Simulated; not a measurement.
# Stack of 2H-HfI2 under In2SSe, shifted by two thirds of the diagonal in a perpendicular field, part 2 of 4

Wanted: the out-of-plane response of the stack of 2H-HfI2 under In2SSe, shifted by two thirds of the diagonal. A positive field points along +c.

Plane-wave DFT, PBE-D3(BJ), built-in PAW (the session's first sound run).

So far. Step 2 (Relaxing the slab): The lattice constant a goes from 4.033 to 3.838 Å.

## Step 3: Single point, field 0, start network

A sawtooth potential applies the field, turning back in the middle of the vacuum. With the dipole correction the typed value is the field outside the slab. The induced dipole is small, so the SCF threshold is tight.

The cell differs from the one that the last finished run ended in (c 55.443 → 30.388 Å).

File input.yaml:

```yaml
crystal:
  lattice:
    - [3.8375017456, 0.0, 0.0]
    - [-1.9187508728, 3.3233739988, 0.0]
    - [0.0, 0.0, 30.3882477963]
  atoms:
    - { symbol: I, position: [0.3333333333, 0.6666666667, 0.2961671255] }
    - { symbol: Hf, position: [0.0, 0.0, 0.3587735297] }
    - { symbol: I, position: [0.3333333333, 0.6666666667, 0.4210078599] }
    - { symbol: Se, position: [0.0, 0.0, 0.5258934381] }
    - { symbol: In, position: [0.6666666667, 0.3333333333, 0.5721073428] }
    - { symbol: In, position: [0.6666666667, 0.3333333333, 0.6639269255] }
    - { symbol: S, position: [0.0, 0.0, 0.7038328745] }
kpoints:
  mp_grid: { grid: [12, 12, 1] }
  band_path:
    path: [[0, 0, 0], [0.5, 0, 0], [0.33333333, 0.33333333, 0], [0, 0, 0]]
    npoints: 16
hamiltonian:
  xc: pbe
  dispersion: d3bj
scf:
  occupations: { method: fermi_dirac, width: 0.05 }
  convergence: { dr2_threshold: 1.0e-10 }
efield:
  axis: 3
  dipole_correction: true
  ramp_position: 0.97
  ramp_width: 0.06
  amplitude: 0
output:
  dos: { projected: true, e_range: [-6, 5] }
  bader: true
  write_potential: true
  write_density: true
  volumetric_format: npy
  elf: true
```

The run is started by

```
$ dft run input.yaml --threads 4 --pin off --max-ram 6144MiB --backend cpu --events-out ev --progress --plain --runs-dir out
```

Numbers of over 12 decimals in the logs are rounded to 6 here.

The program printed:

```text
[...]
Crystal: 7 atoms, lattice volume = 387.555 Å³
Basis set: ecut = 420 eV, 7541 PW (Γ)
Bands: 65, of which v1, the nominal top of the filled ones, is band 54 counted from 1 (53 counted from 0)
Symmetry: 6 space group operations
[...]
k-points: 19 of 144 (time reversal used)
[...]
SCF iter   1: F=—  HF=-48320.050100 eV  |F-HF|=—  |Δ(HF+E_count)|=         —  Δρ=2.17e-3  dr2=1.66e-1  ethr=1.77e-3  p=-0.123 e·Å  D=-5.75e-2 V/Å  ΔV_dip=1.75 eV  dr2_dipole=1.02e-1  V_vac-E_F(+/−)=4.70/2.95 eV  ⟨swp⟩=10.2  Hψ=5505  notcnv=0  defer=4
efield: sawtooth ramp at fractional position 0.9700 (set: `efield.ramp_position`, or a place that a band, a saddle search or an elastic batch's reference lends), width 0.0600; the density the first Hamiltonian is built on has a dipole p = -0.123 e·Å; the dipole correction subtracts the counter field D = -5.75e-2 V/Å, which shifts the + side's vacuum level by +1.75 eV against the − side's; the planar-averaged density in the ramp window peaks in size at 2.4e-5 e/Å³
[...]
SCF iter   2: F=—  HF=-48320.096765 eV  |F-HF|=—  |Δ(HF+E_count)|=   4.67e-2  Δρ=4.03e-3  dr2=2.62e0  ethr=1.53e-4  p=0.009 e·Å  D=4.00e-3 V/Å  ΔV_dip=-0.12 eV  dr2_dipole=1.61e0  V_vac-E_F(+/−)=3.69/3.81 eV  ⟨swp⟩=4.1  Hψ=2577  notcnv=0  defer=25
[...]
SCF iter  16: F=-48320.018153 eV  HF=-48320.018153 eV  |F-HF|=8.00e-11  |Δ(HF+E_count)|=  2.11e-10  Δρ=5.84e-8  dr2=6.00e-11  ethr=1.00e-12  p=-0.064 e·Å  D=-3.01e-2 V/Å  ΔV_dip=0.91 eV  dr2_dipole=2.37e-12  V_vac-E_F(+/−)=4.17/3.25 eV  ⟨swp⟩=12.2  Hψ=4163  notcnv=0
SCF 1 converged in 16 iterations: F = -48320.018153 eV  dr2 = 6.00e-11
[...]
NSCF: frozen V_eff on 49 k-points
efield: sawtooth ramp at fractional position 0.9700 (kept from the solve that this one continues, or follows in the run), width 0.0600; the density the first Hamiltonian is built on has a dipole p = -0.064 e·Å; the dipole correction subtracts the counter field D = -3.01e-2 V/Å, which shifts the + side's vacuum level by +0.91 eV against the − side's; the planar-averaged density in the ramp window peaks in size at 1.0e-5 e/Å³
[...]
SCF converged after 16 iterations
Free energy (F): -48320.018153 eV
[...]
Internal energy: -48320.014305 eV  (E = F + TS)
E sigma→0 (E₀):  -48320.016229 eV
Entropy (-TS):   -0.003848 eV (-0.550 meV/atom)
Fermi energy:    3.524790 eV
Dipole field:    D = -0.030069 V/Å  (p = -0.064400 e·Å, saw-weighted, corrected)
Work function:   Φ+ = 4.1679 eV   Φ− = 3.2541 eV
Levels:          The Fermi level and band energies are counted from a zero that moves with the ramp; work functions are not
[...]
--- Band table (eV; the first three rows and the last of 19) ---
  k-point 0: bands = [... 50 lower, 1.1620, 1.4068, 1.4068, 3.0751, 3.5528, 4.8417, 4.8500, 4.8500, ... 7 higher]
  k-point 1: bands = [... 50 lower, 0.9793, 1.1934, 1.3153, 3.1561, 3.7497, 4.7390, 4.8599, 4.9660, ... 7 higher]
  k-point 2: bands = [... 50 lower, 0.3725, 1.0830, 1.2228, 3.0584, 4.1202, 4.6571, 4.9295, 5.0341, ... 7 higher]
  k-point 18: bands = [... 50 lower, -0.3916, -0.0592, 0.2831, 3.5222, 3.7913, 4.5717, 4.8323, 5.2855, ... 7 higher]
--- Bader charges: 7 sites ---
  site symbol  charge [e]  shift [e]
     0      I     -0.6309     0.0002
     1     Hf      1.2733     0.0005
     2      I     -0.6127     0.0003
     3     Se     -0.6979     0.0019
     4     In      0.6583     0.0019
     5     In      0.8277     0.0021
     6      S     -0.8179     0.0021
  estimated error of the sums over rays = 3.3e-4 e
```

Wall time 33 s (4 threads of Intel Xeon Platinum 8488C (Sapphire Rapids), shared host); peak memory 1.5 GiB.

In the SCF lines HF is the Harris–Foulkes energy and dr2 the Hartree energy of the density residual, in eV; the loop may stop once dr2 is under the threshold and the program's other checks hold. Hψ counts applications of the Hamiltonian.

Numbers from this step:

```yaml
energy_at_zero_smearing: -48320.0162 eV
dipole_along_the_normal: -0.06440 e·Å
gap_along_the_path: 0.03055 eV
smallest_direct_gap_along_the_path: 0.2690 eV
step_between_the_vacuum_levels: 0.9137 eV
ionisation_energy_upper_face: 4.170 eV
electron_affinity_upper_face: 4.140 eV
ionisation_energy_lower_face: 3.257 eV
gap_the_smaller_of_path_and_mesh: 0.03055 eV
```

Running mean over a fixed 2.7 Å (it still follows the layers) of the planar mean; the ramp of the sawtooth is left out. The electron's electrostatic potential energy less the Fermi level by z:

z (Å), electron's electrostatic potential energy less the Fermi level (eV) and a bar from the least value:
```
        4       3.25 ###########################
        5       3.25 ###########################
        6       3.19 ###########################
        7       2.20 #########################
        8      -0.51 #################
        9      -3.49 #########
       10      -6.22 #
       11      -6.62 
       12      -5.90 ##
       13      -2.83 ###########
       14      -0.46 #################
       15      -0.54 #################
       16      -4.15 #######
       17      -6.44 
       18      -4.56 ######
       19      -3.98 #######
       20      -5.99 ##
       21      -6.54 
       22      -1.85 #############
       23       2.54 #########################
       24       4.08 ##############################
       25       4.16 ##############################
       26       4.17 ##############################
       27       4.17 ##############################
```

The density of states has structure finer than the step of the table below, so its rows give means over 0.25 eV, whole bins alone (the curve runs from -6 to 2.02 eV). Peaks (eV: height): -5.450: 13.4, -4.900: 10.8, -4.180: 11.8, -3.900: 18.9, -3.600: 25.3, -2.310: 11.4, 1.000: 11.7.

Density of states against energy, zero at the Fermi level of the run, which the smearing sets inside the gap; means over each step:

energy (eV), density of states (states/eV a cell) and a bar:
```
    -5.75        4.2 ##############
    -5.50        5.8 ###################
    -5.25        2.9 #########
    -5.00        4.7 ###############
    -4.75        5.3 #################
    -4.50        4.8 ###############
    -4.25        8.6 ############################
    -4.00        8.1 ##########################
    -3.75        8.3 ###########################
    -3.50        9.3 ##############################
    -3.25        5.2 #################
    -3.00        4.7 ###############
    -2.75        2.4 ########
    -2.50        2.7 #########
    -2.25        2.7 #########
    -2.00        0.0 
    -1.75        0.0 
    -1.50        0.0 
    -1.25        0.0 
    -1.00        1.7 ######
    -0.75        2.8 #########
    -0.50        2.5 ########
    -0.25        0.8 ##
     0.00        0.2 #
     0.25        2.0 ######
     0.50        3.3 ###########
     0.75        4.5 ##############
     1.00        5.4 #################
     1.25        3.2 ##########
     1.50        6.0 ###################
     1.75        6.3 ####################
```

Projected DOS per atom over height of the atomic layer and energy from the Fermi level. Layers: I Hf I Se In In S from below.

Ten even steps from '0' (0.00 states/eV) to '9' (3.70 states/eV), each cell a mean:
```
1910110
1910000
0201111
0002331
0001221
0000000
0300000
0600000
0200000
0000000
0000000
0001001
0003101
0003112
2024102
5154104
5153116
4132013
3022112
2010001
4141001
3130000
```
Columns: height of the atomic layer (Å) from 9 to 21.4 (not evenly spaced); rows upwards: energy from the Fermi level (eV) from -5.96 to 1.96.

The electronic bands at the labelled points (eV, zero at the Fermi level of the run, which the smearing sets inside the gap):

| point | band 51 | band 52 | band 53 | band 54 | band 55 | band 56 | band 57 | band 58 |
| --- | --- | --- | --- | --- | --- | --- | --- | --- |
| Γ | -2.36 | -2.12 | -2.12 | -0.45 | 0.03 | 1.32 | 1.33 | 1.33 |
| halfway | -3.39 | -2.72 | -2.35 | -0.75 | 0.81 | 0.99 | 1.30 | 1.60 |
| M | -3.56 | -3.20 | -3.13 | -1.12 | 0.10 | 0.44 | 1.56 | 2.05 |
| halfway | -3.91 | -3.61 | -3.12 | -0.59 | 0.39 | 0.84 | 1.90 | 2.05 |
| K | -3.92 | -3.58 | -3.24 | 0.00 | 0.27 | 1.05 | 1.31 | 1.76 |
| halfway | -3.55 | -3.28 | -2.38 | -0.65 | 0.95 | 1.09 | 1.36 | 1.74 |
| Γ | -2.36 | -2.12 | -2.12 | -0.45 | 0.03 | 1.32 | 1.33 | 1.33 |

Valence density in the ca plane at fractional y = 0.000, with atoms of Hf and Se and S within 0.2 Å of it. It is the smooth field of the valence electrons, not physical close to the nuclei.

Ten steps, logarithmic in the rise over the least value, from '0' (0 e/Å³) to '9' (34 e/Å³), each cell a mean:
```
00014798520000000136873100000000122232100000
00012465310000000123432100000000122221000000
01111121111100000011111100000000111110000000
11110000011111000000001110000000110000000000
11110000011111000000000111000001110000000000
11110000011111000000000111000001110000000000
11110111011110000001111100000000111100000000
00011343110000000012221100000000112221000000
00013677410000000125652100000000123332100000
00015898620000000137983100000000122122100000
```
Columns run along c (16.0 Å, from fractional 0.29 to 0.81 of the cell), rows up along a (3.8 Å). Atoms in or near the plane, at fractional coordinates: Hf at (0.36, 0.00), Se at (0.53, 0.00), S at (0.70, 0.00).

ELF in the ca plane at fractional y = 0.000, with atoms of Hf and Se and S within 0.2 Å of it. It is the smooth field of the valence electrons, not physical close to the nuclei.

Ten even steps from '0' (0.00) to '9' (0.91), each cell a mean:
```
21000589634774200001478527998631000000000000
33200278888864210001368989997420000000000000
66520047888642222222236888764200000000000000
77752012444322234432222344310000000000000000
77773000011122234542221110000000000000000000
77763001122222234532221221100000000000000000
77641025676532223322224666542100000000000000
54310168888763211111257999986310000000000000
21100489866774200001478768998521000000000000
11000599513765200001478305998631000000000000
```
Columns run along c (16.0 Å, from fractional 0.42 to 0.95 of the cell), rows up along a (3.8 Å). Atoms in or near the plane, at fractional coordinates: Se at (0.53, 0.00), S at (0.70, 0.00).

Electrostatic potential energy in the ca plane at fractional y = 0.000, with atoms of Hf and Se and S within 0.2 Å of it. With pseudopotentials it is smooth inside the atoms' cores, unlike the true potential.

Ten even steps from '0' (-35 eV) to '9' (7 eV), each cell a mean:
```
99872000168999999845664799999999830004899999
99875101478999999964446899999999873137999999
98887666788889999987778888999988888789999999
87888888888778999999988878899887788999999999
76789999987678999999998777899887778999999999
77789999988778999999998777899887788999999999
88888877888888999998888888899988888899999999
99886434688999999986457889999999886568999999
99873000268999999854544799999999850015999999
99861000158999999746764799999999820203899999
```
Columns run along c (16.0 Å, from fractional 0.29 to 0.81 of the cell; values clipped at the 3rd and 97th percentile), rows up along a (3.8 Å). Atoms in or near the plane, at fractional coordinates: Hf at (0.36, 0.00), Se at (0.53, 0.00), S at (0.70, 0.00).

The gap is 0.03 eV, with the valence edge 4.17 eV and the conduction edge 4.14 eV under the upper vacuum level. Spin-orbit coupling, left out in this run, matters for the bands of elements this heavy.

## Step 4: Atoms held, field 0.1 V/Å

Edit input.yaml of step 3 so:

```diff
@@ -27,8 +27,6 @@
   dipole_correction: true
-  ramp_position: 0.97
-  ramp_width: 0.06
-  amplitude: 0
+  ramp_position: 0.9589
+  ramp_width: 0.0711
+  amplitude: 0.1
 output:
-  dos: { projected: true, e_range: [-6, 5] }
-  bader: true
   write_potential: true
@@ -36,2 +34 @@
   volumetric_format: npy
-  elf: true
```

The program printed:

```text
[...]
Crystal: 7 atoms, lattice volume = 387.555 Å³
Basis set: ecut = 420 eV, 7541 PW (Γ)
Bands: 65, of which v1, the nominal top of the filled ones, is band 54 counted from 1 (53 counted from 0)
Symmetry: 6 space group operations
[...]
k-points: 19 of 144 (time reversal used)
[...]
k-point 0: bands = [... 50 lower, 1.1908, 1.4231, 1.4231, 3.0696, 3.5725, 4.8350, 4.8350, 4.8616, ... 7 higher]
  k-point 1: bands = [... 50 lower, 0.9949, 1.2213, 1.3316, 3.1422, 3.7773, 4.7208, 4.8451, 4.9519, ... 7 higher]
  k-point 2: bands = [... 50 lower, 0.4119, 1.0992, 1.2506, 3.0430, 4.1446, 4.6371, 4.9151, 5.0219, ... 7 higher]
  k-point 18: bands = [... 50 lower, -0.4091, -0.0333, 0.3095, 3.5089, 3.8169, 4.5941, 4.8196, 5.3082, ... 7 higher]
[key lines of the parts left out:]
SCF converged after 15 iterations
Free energy (F): -48320.016659 eV
Fermi energy:    3.533721 eV
Dipole field:    D = 0.016106 V/Å  (p = 0.034494 e·Å, saw-weighted, corrected)
```

It took 23 s on 4 threads; peak memory 1.3 GiB; 90 s of CPU time.

The dipole is 0.0345 e·Å, 0.0989 e·Å from its value without field, and the gap 0.064 eV.

## Step 5: Single point, field -0.1 V/Å

Edit input.yaml of step 4 so:

```diff
@@ -29,3 +29,3 @@
   ramp_width: 0.0711
-  amplitude: 0.1
+  amplitude: -0.1
 output:
```

The program printed:

```text
[...]
Crystal: 7 atoms, lattice volume = 387.555 Å³
Basis set: ecut = 420 eV, 7541 PW (Γ)
Bands: 65, of which v1, the nominal top of the filled ones, is band 54 counted from 1 (53 counted from 0)
Symmetry: 6 space group operations
[...]
k-points: 19 of 144 (time reversal used)
[...]
k-point 0: bands = [... 50 lower, 1.1439, 1.4011, 1.4011, 3.0869, 3.5444, 4.8310, 4.8721, 4.8721, ... 7 higher]
  k-point 1: bands = [... 50 lower, 0.9740, 1.1765, 1.3096, 3.1768, 3.7327, 4.7632, 4.8818, 4.9868, ... 7 higher]
  k-point 2: bands = [... 50 lower, 0.3446, 1.0774, 1.2058, 3.0810, 4.1053, 4.6838, 4.9509, 5.0536, ... 7 higher]
  k-point 18: bands = [... 50 lower, -0.3662, -0.0734, 0.2678, 3.5425, 3.7765, 4.5595, 4.8519, 5.2735, ... 7 higher]
[key lines of the parts left out:]
SCF converged after 14 iterations
Free energy (F): -48320.029548 eV
Fermi energy:    3.523727 eV
Dipole field:    D = -0.076358 V/Å  (p = -0.163540 e·Å, saw-weighted, corrected)
```

Elapsed: 23 s, on 4 threads; peak memory 1.3 GiB; 89 s of CPU time.

The dipole is -0.164 e·Å, -0.0991 e·Å from its value without field.

## Step 6: Atoms held, field 0.2 V/Å

Edit input.yaml of step 5 so:

```diff
@@ -29,3 +29,3 @@
   ramp_width: 0.0711
-  amplitude: -0.1
+  amplitude: 0.2
 output:
```

The program printed:

```text
[...]
Crystal: 7 atoms, lattice volume = 387.555 Å³
Basis set: ecut = 420 eV, 7541 PW (Γ)
Bands: 65, of which v1, the nominal top of the filled ones, is band 54 counted from 1 (53 counted from 0)
Symmetry: 6 space group operations
[...]
k-points: 19 of 144 (time reversal used)
[...]
k-point 0: bands = [... 50 lower, 1.2155, 1.4351, 1.4351, 3.0544, 3.5889, 4.8110, 4.8110, 4.8739, ... 7 higher]
  k-point 1: bands = [... 50 lower, 1.0060, 1.2453, 1.3436, 3.1192, 3.8009, 4.6919, 4.8213, 4.9282, ... 7 higher]
  k-point 2: bands = [... 50 lower, 0.4482, 1.1112, 1.2747, 3.0185, 4.1630, 4.6077, 4.8916, 5.0008, ... 7 higher]
  k-point 18: bands = [... 50 lower, -0.4288, -0.0103, 0.3323, 3.4865, 3.8387, 4.6116, 4.7977, 5.3267, ... 7 higher]
[key lines of the parts left out:]
SCF converged after 16 iterations
Free energy (F): -48320.025040 eV
Fermi energy:    3.535095 eV
Dipole field:    D = 0.062134 V/Å  (p = 0.133077 e·Å, saw-weighted, corrected)
```

Wall time 24 s (4 threads); peak memory 1.3 GiB; 94 s of CPU time.

The dipole is 0.133 e·Å, 0.197 e·Å from its value without field, and the gap 0.102 eV.

## Step 7: Single point, field -0.2 V/Å

Edit input.yaml of step 6 so:

```diff
@@ -29,3 +29,3 @@
   ramp_width: 0.0711
-  amplitude: 0.2
+  amplitude: -0.2
 output:
```

The program printed:

```text
[...]
Crystal: 7 atoms, lattice volume = 387.555 Å³
Basis set: ecut = 420 eV, 7541 PW (Γ)
Bands: 65, of which v1, the nominal top of the filled ones, is band 54 counted from 1 (53 counted from 0)
Symmetry: 6 space group operations
[...]
k-points: 19 of 144 (time reversal used)
[...]
k-point 0: bands = [... 50 lower, 1.1210, 1.3904, 1.3904, 3.0902, 3.5320, 4.8146, 4.8865, 4.8865, ... 7 higher]
  k-point 1: bands = [... 50 lower, 0.9634, 1.1550, 1.2990, 3.1897, 3.7111, 4.7789, 4.8960, 4.9996, ... 7 higher]
  k-point 2: bands = [... 50 lower, 0.3126, 1.0668, 1.1841, 3.0959, 4.0846, 4.7024, 4.9648, 5.0654, ... 7 higher]
  k-point 18: bands = [... 50 lower, -0.3478, -0.0917, 0.2480, 3.5552, 3.7571, 4.5421, 4.8639, 5.2567, ... 7 higher]
[key lines of the parts left out:]
SCF converged after 15 iterations
Free energy (F): -48320.050866 eV
Fermi energy:    3.515602 eV
Dipole field:    D = -0.122735 V/Å  (p = -0.262869 e·Å, saw-weighted, corrected)
```

Run time: 23 s. Hardware: 4 threads; peak memory 1.3 GiB; 90 s of CPU time.

The dipole is -0.263 e·Å, -0.198 e·Å from its value without field.

## Step 8: Single point, field 0.35 V/Å

Edit input.yaml of step 7 so:

```diff
@@ -27,6 +27,8 @@
   dipole_correction: true
-  ramp_position: 0.9589
-  ramp_width: 0.0711
-  amplitude: -0.2
+  ramp_position: 0.9396
+  ramp_width: 0.1096
+  amplitude: 0.35
 output:
+  dos: { projected: true, e_range: [-6, 5] }
+  bader: true
   write_potential: true
@@ -34 +36,2 @@
   volumetric_format: npy
+  elf: true
```

The program printed:

```text
[...]
Crystal: 7 atoms, lattice volume = 387.555 Å³
Basis set: ecut = 420 eV, 7541 PW (Γ)
Bands: 65, of which v1, the nominal top of the filled ones, is band 54 counted from 1 (53 counted from 0)
Symmetry: 6 space group operations
[...]
k-points: 19 of 144 (time reversal used)
[...]
k-point 18: bands = [... 50 lower, -0.3850, 0.0301, 0.3709, 3.4432, 3.8753, 4.6387, 4.7553, 5.3573, ... 7 higher]
--- Bader charges: 7 sites ---
  site symbol  charge [e]  shift [e]
     0      I     -0.6486     0.0002
     1     Hf      1.2671     0.0005
     2      I     -0.6075     0.0003
     3     Se     -0.7038     0.0019
     4     In      0.6566     0.0019
     5     In      0.8341     0.0021
     6      S     -0.7979     0.0021
  estimated error of the sums over rays = 3.4e-4 e
[key lines of the parts left out:]
SCF converged after 16 iterations
Free energy (F): -48320.056049 eV
Fermi energy:    3.532414 eV
Dipole field:    D = 0.130838 V/Å  (p = 0.280223 e·Å, saw-weighted, corrected)
```

Elapsed: 36 s, on 4 threads; peak memory 1.5 GiB; 2.3 min of CPU time.

The dipole is 0.280 e·Å, 0.345 e·Å from its value without field, and the gap 0.175 eV.

[end of part 2 of 4]

[Logs are printed without paths, hosts, clocks, repeated set-up lines and the standing remarks that a program may print on its own settings, such as how far it seeks lower states.]

[Hosts, paths, dates, database ids (printed as entryN), source tags and the programs' standing remarks are cut or masked in the printed files.]

[Maps of the electrostatic potential energy from the program leave out the sawtooth potential of an applied field or a dipole correction, so their vacuum need not be flat; planar profiles and work functions include it.]

[The density of states shown here was stored with 400 of the rows of the run's finer table, so its peaks can read low, often by over a quarter, or be missed, and its means over a window can be off by a tenth or more.]
